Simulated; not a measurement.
Related calculations, starting from MoS2 (2H monolayer).

The cell holds 3 atoms: 1 Mo and 2 S. Cell: a = 3.185 Å, b = 3.185 Å, c = 29.500 Å, α = 90.0°, β = 90.0°, γ = 120.0°. Vacuum lies along c.

```xyz
3
Lattice="3.1845 0.0000 0.0000 -1.5923 2.7579 0.0000 0.0000 0.0000 29.5000" Properties=species:S:1:pos:R:3
Mo    0.0000    1.8386   14.7500
S     1.5923    0.9193   16.3126
S     1.5923    0.9193   13.1874
```

The structure was relaxed with PBE. The runs that relaxed it are not among those shown. PAW set soft_2, made with PBE.

G0W0 on PBE, 12×12×1 mesh, default PAW files, bands and screening cutoff raised together. Program: an electronic-structure code.

```csv
run,1000 / bands,G0W0 gap (eV)
"786 bands, 120 eV",1.272,2.419
"208 bands, 48 eV",4.808,2.416
"100 bands, 28 eV",10,2.408
```

**Question.** Fit the values against 1000 / bands by a straight line and predict the withheld run, 433 bands, 80 eV (1000 / bands = 2.309). How good is the prediction?

Least squares: the means are x = 5.36 and y = 2.414 eV; Σ(x − x̄)(y − ȳ) = -0.05096 and Σ(x − x̄)² = 38.54, so the slope is -0.001322.

G0W0: 2.422 −0.00132 x eV, with an r.m.s. residual of 0.001 eV. It predicts 2.418 eV; the run gave 2.406 eV, a miss of −0.012 eV, 93 % of the range of the series. The form is too simple for this series.

With all rows in place the slope between neighbours lies between -0.0125 and +0.003942, so the series is no line and its intercept is not to be trusted.

Limits: not at the basis limit; no spin-orbit coupling.

[Paths, hosts, dates, memory and timing lines, banners, echoed tables and standing remarks are left out of the program output.]

Measured cost of this study's runs, whether or not they are used above (G0W0, PBE, MoS2, 3 atoms, k-mesh 12×12×1, cutoff 420 eV, contour deformation), all on 1 × NVIDIA H100 80GB HBM3 (shared by up to 3 runs) with 3 threads of AMD EPYC 7R13 (Zen 3), shared host:

| empty bands | screening cutoff | wall time |
| --- | --- | --- |
| 420 | 80 eV | 87 s |
| 195 | 48 eV | 35 s |
| 87 | 28 eV | 26 s |
| 773 | 120 eV | 2.3 min |

[Logs are printed without paths, hosts, clocks, repeated set-up lines and the standing remarks that a program may print on its own settings, such as how far it seeks lower states.]

[Runs of the session that timed out or met a known fault of the program may be left out.]

[Cells called generated may have been cut or substituted from an entry of the Crystallography Open Database or the Materials Project.]

[Hosts, paths, dates, database ids (printed as entryN), source tags and the programs' standing remarks are cut or masked in the printed files.]
